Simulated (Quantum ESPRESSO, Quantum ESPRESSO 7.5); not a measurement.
# 1T-BiTeBr, 2 layers, AA stacking, stepped through the field along the normal

What law, if any, do the results for 1T-BiTeBr, 2 layers, AA stacking follow against the field along the normal?

Method: plane-wave DFT, PBE, GBRV ultrasoft pseudopotentials (geometry by pw.x at PBE-D3(BJ), GBRV ultrasoft), in Quantum ESPRESSO 7.5.

## (1) Starting point

The cell holds 6 atoms: 2 Br, 2 Bi and 2 Te. Cell: a = 4.296 Å, b = 4.296 Å, c = 26.422 Å, α = 90.0°, β = 90.0°, γ = 120.0°. It derives from BiTeBr. Vacuum lies along c.

Set-up: Cell and atoms are relaxed without a field with a D3(BJ) correction and then held. Sawtooth field with dipole correction, 17 Å of vacuum in the starting cell, Fermi-Dirac smearing of 0.002 Ry; bands along a path at each field.

Members -0.05, 0.1, -0.1, 0.2, -0.2, 0.3 and -0.3 took the same steps and show in the table alone.

This sheet is a model structure: its symmetry is held, and its stability is not tested here.

## (2) Variable-cell relaxation of the reference

What the set-up leaves free in this member is relaxed.

Input file ref.relax.in:

```
&control
  prefix = 'ref.relax'
  outdir = './out'
  pseudo_dir = './pseudo'
  nstep = 80
  forc_conv_thr = 0.0004
  calculation = 'vc-relax'
  etot_conv_thr = 1e-06
/
&system
  ibrav = 0
  nat = 6
  ntyp = 3
  ecutwfc = 50
  ecutrho = 250
  vdw_corr = 'grimme-d3'
  dftd3_version = 4
  occupations = 'smearing'
  smearing = 'fd'
  degauss = 0.004
/
&electrons
  conv_thr = 1e-09
  mixing_beta = 0.4
  electron_maxstep = 120
  mixing_mode = 'plain'
/
&ions
/
&cell
  cell_dofree = '2Dxy'
  press_conv_thr = 0.3
/
ATOMIC_SPECIES
  Br  79.9040  br_pbe_v1.4.uspp.F.UPF
  Bi  208.9804  bi_pbe_v1.uspp.F.UPF
  Te  127.6000  te_pbe_v1.uspp.F.UPF
CELL_PARAMETERS angstrom
  4.29650000000000 0.00000000000000 0.00000000000000
  -2.14825000000000 3.72087814735984 0.00000000000000
  0.00000000000000 0.00000000000000 26.42164620024833
ATOMIC_POSITIONS crystal
  Br  0.666666666700 0.333333333300 0.321705920047
  Bi  0.000000000000 0.000000000000 0.377119792863
  Te  0.333333333300 0.666666666700 0.439443591521
  Br  0.666666666700 0.333333333300 0.560556408479
  Bi  0.000000000000 0.000000000000 0.615970281296
  Te  0.333333333300 0.666666666700 0.678294079953
K_POINTS automatic
  6 6 1 0 0 0
```

The run is started by

```
$ OMP_NUM_THREADS=1 mpirun -n 4 pw.x -nk 2 -in ref.relax.in > ref.relax.out
```

Log:

```text
Program PWSCF v.7.5 starts
[citation notice left out]

     Parallel version (MPI & OpenMP), running on       4 processor cores
     Number of MPI processes:                 4
     Threads/MPI process:                     1

     MPI processes distributed on     1 nodes
[...]
Current dimensions of program PWSCF are:
     Max number of different atomic species (ntypx) = 10
     Max number of k-points (npk) =  40000
     Max angular momentum in pseudopotentials (lmaxx) =  4
     Message from routine setup:
     using ibrav=0 with symmetry is DISCOURAGED, use correct ibrav instead

     K-points division:     npool     =       2
     R & G space division:  proc/nbgrp/npool/nimage =       2
     Subspace diagonalization in iterative solution of the eigenvalue problem:
     a serial algorithm will be used

     Parallelization info
     --------------------
     sticks:   dense  smooth     PW     G-vecs:    dense   smooth      PW
     Min         571     456    126                95161    68102   10476
     Max         576     457    127                95164    68119   10501
     Sum        1147     913    253               190325   136221   20977

     Using Slab Decomposition

     bravais-lattice index     =            0
     lattice parameter (alat)  =       8.1192  a.u.
     unit-cell volume          =    2850.4717 (a.u.)^3
     number of atoms/cell      =            6
     number of atomic types    =            3
     number of electrons       =        56.00
     number of Kohn-Sham states=           34
     kinetic-energy cutoff     =      50.0000  Ry
     charge density cutoff     =     250.0000  Ry
     scf convergence threshold =      1.0E-09
     mixing beta               =       0.4000
     number of iterations used =            8  plain     mixing
     energy convergence thresh.=      1.0E-06
     force convergence thresh. =      4.0E-04
     press convergence thresh. =      3.0E-01
     Exchange-correlation= SLA  PW   PBE  PBE
                           (   1   4   3   4   0   0   0)
     nstep                     =           80

     celldm(1)=   8.119208  celldm(2)=   0.000000  celldm(3)=   0.000000
     celldm(4)=   0.000000  celldm(5)=   0.000000  celldm(6)=   0.000000

     crystal axes: (cart. coord. in units of alat)
               a(1) = (   1.000000   0.000000   0.000000 )
               a(2) = (  -0.500000   0.866025   0.000000 )
               a(3) = (   0.000000   0.000000   6.149574 )

     reciprocal axes: (cart. coord. in units 2 pi/alat)
               b(1) = (  1.000000  0.577350 -0.000000 )
               b(2) = (  0.000000  1.154701  0.000000 )
               b(3) = (  0.000000 -0.000000  0.162613 )

     PseudoPot. # 1 for Br read from file:
     ./pseudo/br_pbe_v1.4.uspp.F.UPF
     Pseudo is Ultrasoft + core correction, Zval =  7.0
     Generated by new atomic code, or converted to UPF format
     Using radial grid of  879 points,  6 beta functions with:
                l(1) =   0
                l(2) =   0
                l(3) =   1
                l(4) =   1
                l(5) =   2
                l(6) =   2
     Q(r) pseudized with  8 coefficients,  rinner =    1.100   1.100   1.100
                                                       1.100   1.100

     PseudoPot. # 2 for Bi read from file:
     ./pseudo/bi_pbe_v1.uspp.F.UPF
     Pseudo is Ultrasoft + core correction, Zval = 15.0
     Generated by new atomic code, or converted to UPF format
     Using radial grid of  899 points,  6 beta functions with:
                l(1) =   0
                l(2) =   0
                l(3) =   1
                l(4) =   1
                l(5) =   2
                l(6) =   2
     Q(r) pseudized with  6 coefficients,  rinner =    1.000   1.000   1.000
                                                       1.000   1.000

     PseudoPot. # 3 for Te read from file:
     ./pseudo/te_pbe_v1.uspp.F.UPF
     Pseudo is Ultrasoft + core correction, Zval =  6.0
     Generated by new atomic code, or converted to UPF format
     Using radial grid of  891 points,  5 beta functions with:
                l(1) =   0
                l(2) =   0
                l(3) =   1
                l(4) =   1
                l(5) =   2
     Q(r) pseudized with  6 coefficients,  rinner =    1.800   1.800   1.800
                                                       1.800   1.800

     atomic species   valence    mass     pseudopotential
     Br                7.00    79.90400     Br( 1.00)
     Bi               15.00   208.98040     Bi( 1.00)
     Te                6.00   127.60000     Te( 1.00)

      6 Sym. Ops. (no inversion) found

   Cartesian axes

     site n.     atom                  positions (alat units)
         1        Br     tau(   1) = (   0.5000000   0.2886751   1.9783545  )
         2        Bi     tau(   2) = (   0.0000000   0.0000000   2.3191262  )
         3        Te     tau(   3) = (  -0.0000000   0.5773503   2.7023910  )
         4        Br     tau(   4) = (   0.5000000   0.2886751   3.4471833  )
         5        Bi     tau(   5) = (   0.0000000   0.0000000   3.7879550  )
         6        Te     tau(   6) = (  -0.0000000   0.5773503   4.1712199  )

     --------------------------------------------
     DFT-D3 Dispersion Correction (3-body terms):
     --------------------------------------------
       Reference C6 values for interpolation:

         atom   Coordination number   C6
         Br         0.000           334.26
         Br         0.997           338.48
         Te         0.000           851.07
         Te         0.981           850.20
         Te         1.964           837.16
         Bi         0.000          1235.06
         Bi         0.982          1188.09
         Bi         1.966          1132.10
         Bi         2.950          1067.76

       Values used:

         atom   Coordination number  R0_AB[au]  C6      C8
         Br         2.957            3.181    338.47  21401.43
         Bi         6.061            3.890   1067.76 147315.96
         Te         3.151            3.676    837.16  84978.06
         Br         3.053            3.181    338.47  21401.43
         Bi         6.067            3.890   1067.76 147315.96
         Te         3.048            3.676    837.16  84978.06

         Molecular C6 ( Ry / a.u.^6 ) =     25538.13

     number of k points=     7  Fermi-Dirac smearing, width (Ry)=  0.0040
                       cart. coord. in units 2pi/alat
        k(    1) = (   0.0000000   0.0000000   0.0000000), wk =   0.0555556
        k(    2) = (   0.0000000   0.1924501   0.0000000), wk =   0.3333333
[...]
Total force =     0.070214     Total SCF correction =     0.000070

     Computing stress (Cartesian axis) and pressure

     negative rho (up, down):  8.745E-02 0.000E+00
          total   stress  (Ry/bohr**3)                   (kbar)     P=       14.58
   0.00008362   0.00000000   0.00000000           12.30        0.00        0.00
   0.00000000   0.00008362   0.00000000            0.00       12.30        0.00
   0.00000000   0.00000000   0.00013014            0.00        0.00       19.14

     Energy error            =      1.2E-02 Ry
     Gradient error          =      4.0E-02 Ry/Bohr
     Cell gradient error     =      1.2E+01 kbar

     number of scf cycles    =   3
     number of bfgs steps    =   2

     enthalpy           old  =    -517.5490362869 Ry
     enthalpy           new  =    -517.5613405337 Ry

     CASE: enthalpy          _new < enthalpy          _old

     new trust radius        =       0.1043304289 bohr
     new conv_thr            =       0.0000000010 Ry

     new unit-cell volume =   2932.08439 a.u.^3 (   434.49008 Ang^3 )
     density =      3.18345 g/cm^3

CELL_PARAMETERS (angstrom)
   4.357573087   0.000000000   0.000000000
  -2.178786544   3.773768992   0.000000000
   0.000000000   0.000000000  26.421646200

ATOMIC_POSITIONS (crystal)
Br               0.6666666667        0.3333333333        0.3169569484
Bi              -0.0000000000       -0.0000000000        0.3790075167
Te               0.3333333333        0.6666666667        0.4424767033
Br               0.6666666667        0.3333333333        0.5558128920
Bi               0.0000000000        0.0000000000        0.6176579025
Te               0.3333333333        0.6666666667        0.6811781113

[...]
NEW-OLD atomic charge density approx. for the potential
     New effective cutoffs (rho, wfc):  249.76   49.94

     Check: negative core charge=   -0.000001

     negative rho (up, down):  8.840E-02 0.000E+00

     total cpu time spent up to now is      124.3 secs

     per-process dynamical memory:   116.2 Mb

[...]
!    total energy              =    -517.57346467 Ry
[...]
Total force =     0.042729     Total SCF correction =     0.000044
[...]
number of bfgs steps    =   3
[...]
new trust radius        =       0.1411908128 bohr
[...]
!    total energy              =    -517.57997076 Ry
[...]
Total force =     0.010345     Total SCF correction =     0.000031
[...]
number of bfgs steps    =   4
[...]
new trust radius        =       0.0262179147 bohr
[...]
!    total energy              =    -517.58029556 Ry
[...]
Total force =     0.005650     Total SCF correction =     0.000016
[...]
number of bfgs steps    =   5
[...]
new trust radius        =       0.0306135814 bohr
[...]
!    total energy              =    -517.58069916 Ry
[...]
Total force =     0.002328     Total SCF correction =     0.000016
[...]
number of bfgs steps    =   6
[...]
new trust radius        =       0.0336749395 bohr
[...]
!    total energy              =    -517.58125690 Ry
[...]
Total force =     0.004148     Total SCF correction =     0.000009
[...]
number of bfgs steps    =   7
[...]
new trust radius        =       0.0505124092 bohr
[...]
!    total energy              =    -517.58191917 Ry
[...]
Total force =     0.006504     Total SCF correction =     0.000023
[...]
number of bfgs steps    =   8
[...]
new trust radius        =       0.0757686139 bohr
[...]
!    total energy              =    -517.58306862 Ry
[...]
Total force =     0.006246     Total SCF correction =     0.000005
[...]
number of bfgs steps    =  16
[...]
new trust radius        =       0.0318998378 bohr
[...]
!    total energy              =    -517.58317561 Ry
[...]
Total force =     0.007446     Total SCF correction =     0.000042
[...]
number of bfgs steps    =  17
[...]
new trust radius        =       0.0478497568 bohr
[...]
Self-consistent Calculation

     iteration #  1     ecut=    50.00 Ry     beta= 0.40
     Davidson diagonalization with overlap
     ethr =  1.00E-06,  avg # of iterations =  6.7

     negative rho (up, down):  8.587E-02 0.000E+00

     total cpu time spent up to now is      717.8 secs

     total energy              =    -517.57966698 Ry
     estimated scf accuracy    <       0.00703316 Ry

[...]
iteration # 11     ecut=    50.00 Ry     beta= 0.40
[...]
negative rho (up, down):  8.587E-02 0.000E+00

[...]
End of self-consistent calculation

          k = 0.0000 0.0000 0.0000 ( 16895 PWs)   bands (ev):

   -23.2127 -23.2127 -23.2035 -23.1975 -23.1975 -22.6083 -22.6083 -22.6030
   -22.5958 -22.5958 -15.1327 -14.3751 -12.4555 -11.8737  -8.8584  -8.2516
    -2.8968  -2.5639  -2.5639  -1.9324  -1.8018  -1.8018  -1.3360  -1.0431
    -1.0431  -0.4808  -0.4808  -0.3791   0.8869   1.4768   1.7390   1.7390
     2.3615   2.3615

          k =-0.0000 0.1926 0.0000 ( 16984 PWs)   bands (ev):

   -23.2144 -23.2083 -23.2012 -23.2002 -23.1981 -22.6103 -22.6041 -22.6005
   -22.5984 -22.5963 -15.0431 -14.2845 -12.2726 -11.6950  -9.0257  -8.4342
    -3.4408  -2.9071  -2.7953  -2.6080  -2.1167  -2.0473  -2.0176  -1.2586
    -1.1650  -0.8925  -0.6613  -0.2849   1.3523   2.0188   2.1039   2.2255
     2.7324   2.8869

          k =-0.0000 0.3852 0.0000 ( 17084 PWs)   bands (ev):

   -23.2196 -23.2054 -23.2013 -23.1974 -23.1949 -22.6160 -22.6033 -22.5989
   -22.5940 -22.5937 -14.8531 -14.0928 -11.7772 -11.2043  -9.5650  -8.9877
    -4.3777  -3.6851  -3.4100  -3.2014  -2.6254  -2.4754  -2.1427  -1.6096
    -1.5650  -1.1707  -0.9147  -0.7351   1.5448   2.3067   2.5141   2.7933
     3.1775   3.5534

          k = 0.0000-0.5778 0.0000 ( 17074 PWs)   bands (ev):

   -23.2228 -23.2073 -23.2009 -23.1939 -23.1919 -22.6194 -22.6050 -22.5991
   -22.5909 -22.5897 -14.7521 -13.9912 -11.3537 -10.7754 -10.0481  -9.4812
    -4.7648  -4.0335  -3.5826  -3.3812  -2.7441  -2.6638  -2.2768  -1.8189
    -1.6867  -1.3504  -1.0169  -0.9143   1.6712   2.4085   2.6016   2.6164
     3.2975   3.5870

          k = 0.1668 0.2889 0.0000 ( 17007 PWs)   bands (ev):

   -23.2158 -23.2054 -23.2033 -23.1995 -23.1955 -22.6120 -22.6023 -22.6010
   -22.5979 -22.5936 -14.9026 -14.1426 -11.9265 -11.3531  -9.3889  -8.8100
    -3.8792  -3.8203  -3.1171  -3.0338  -2.9740  -2.2386  -2.0717  -1.9257
    -1.2844  -1.0539  -0.9595  -0.3733   1.9348   2.0883   2.5963   2.7191
     3.0615   3.4276

          k = 0.1668 0.4815 0.0000 ( 17017 PWs)   bands (ev):

   -23.2181 -23.2052 -23.2037 -23.1976 -23.1923 -22.6148 -22.6027 -22.6015
   -22.5946 -22.5905 -14.7544 -13.9936 -11.3591 -10.7815 -10.0199  -9.4538
    -4.5321  -3.9478  -3.8031  -3.5008  -3.1796  -2.7716  -2.2979  -1.9538
    -1.5498  -1.3324  -1.0421  -0.6638   2.1122   2.4122   2.8166   2.9862
     3.2209   3.6441

[...]
the Fermi energy is     0.3555 ev

!    total energy              =    -517.58331709 Ry
     estimated scf accuracy    <          3.8E-11 Ry
     smearing contrib. (-TS)   =      -0.00000031 Ry
     internal energy E=F+TS    =    -517.58331678 Ry

     The total energy is F=E-TS. E is the sum of the following terms:
     one-electron contribution =   -1864.35373191 Ry
[key lines of the parts left out:]
convergence has been achieved in  10 iterations
```

Wall time 18 min (4 MPI ranks of Arm Neoverse V1, shared host); peak memory 1.1 GiB.

Step by step (22 of 26):

```csv
step,energy less that of the first step (eV),largest force (eV/Å),volume (Å³)
1,0.0000,1.6257,422.40
2,-0.1996,1.3303,425.99
3,-0.3670,1.0314,429.60
5,-0.6205,0.1547,440.12
6,-0.6249,0.0849,440.30
7,-0.6304,0.0401,439.30
8,-0.6380,0.0644,436.76
9,-0.6470,0.1062,432.71
11,-0.6592,0.0754,422.75
12,-0.6597,0.0499,422.42
13,-0.6600,0.0431,422.62
14,-0.6604,0.0541,422.82
15,-0.6609,0.0785,422.92
16,-0.6616,0.1029,422.91
18,-0.6641,0.1481,422.40
19,-0.6660,0.1602,421.79
20,-0.6682,0.1510,420.63
21,-0.6697,0.1033,419.57
22,-0.6703,0.0546,419.13
24,-0.6706,0.0058,419.13
25,-0.6706,0.0048,419.16
26,-0.6706,0.0049,419.16
```

```csv
cell as run,before,after,change
a (Å),4.296,4.280,-0.4 %
b (Å),4.296,4.280,-0.4 %
```

The atoms that moved most (Å, along periodic axes as changes of fractional coordinates times the final cell, across vacuum about the mean position):

```
atom     dx     dy      dz  length
 Br1  0.000  0.000  -0.414   0.414
 Te6  0.000  0.000   0.327   0.327
 Bi5  0.000  0.000   0.211   0.211
 Br4  0.000  0.000  -0.163   0.163
 Te3  0.000  0.000   0.078   0.078
 Bi2  0.000  0.000  -0.038   0.038
```

Final coordinates:

```xyz
6
Lattice="4.2800 0.0000 0.0000 -2.1400 3.7066 0.0000 0.0000 0.0000 26.4216" Properties=species:S:1:pos:R:3
Br    2.1400    1.2355    8.0862
Bi    0.0000    0.0000    9.9258
Te    0.0000    2.4711   11.6884
Br    2.1400    1.2355   14.6483
Bi    0.0000    0.0000   16.4856
Te    0.0000    2.4711   18.2482
```

 The last row is no step: it is a fresh SCF in the final cell with a new plane-wave basis, -0 meV from the row before.

Read from the output:

```
free energy  : -7042.0843 eV
Fermi energy : 0.4018 eV
```

(Part 1 of 4 ends here.)

[Logs are printed without paths, hosts, clocks, repeated set-up lines and the standing remarks that a program may print on its own settings, such as how far it seeks lower states.]

[Hosts, paths, dates, database ids (printed as entryN), source tags and the programs' standing remarks are cut or masked in the printed files.]

[Maps of the electrostatic potential energy from the unnamed code leave out the sawtooth potential of an applied field or a dipole correction, so their vacuum need not be flat; planar profiles and work functions include it.]
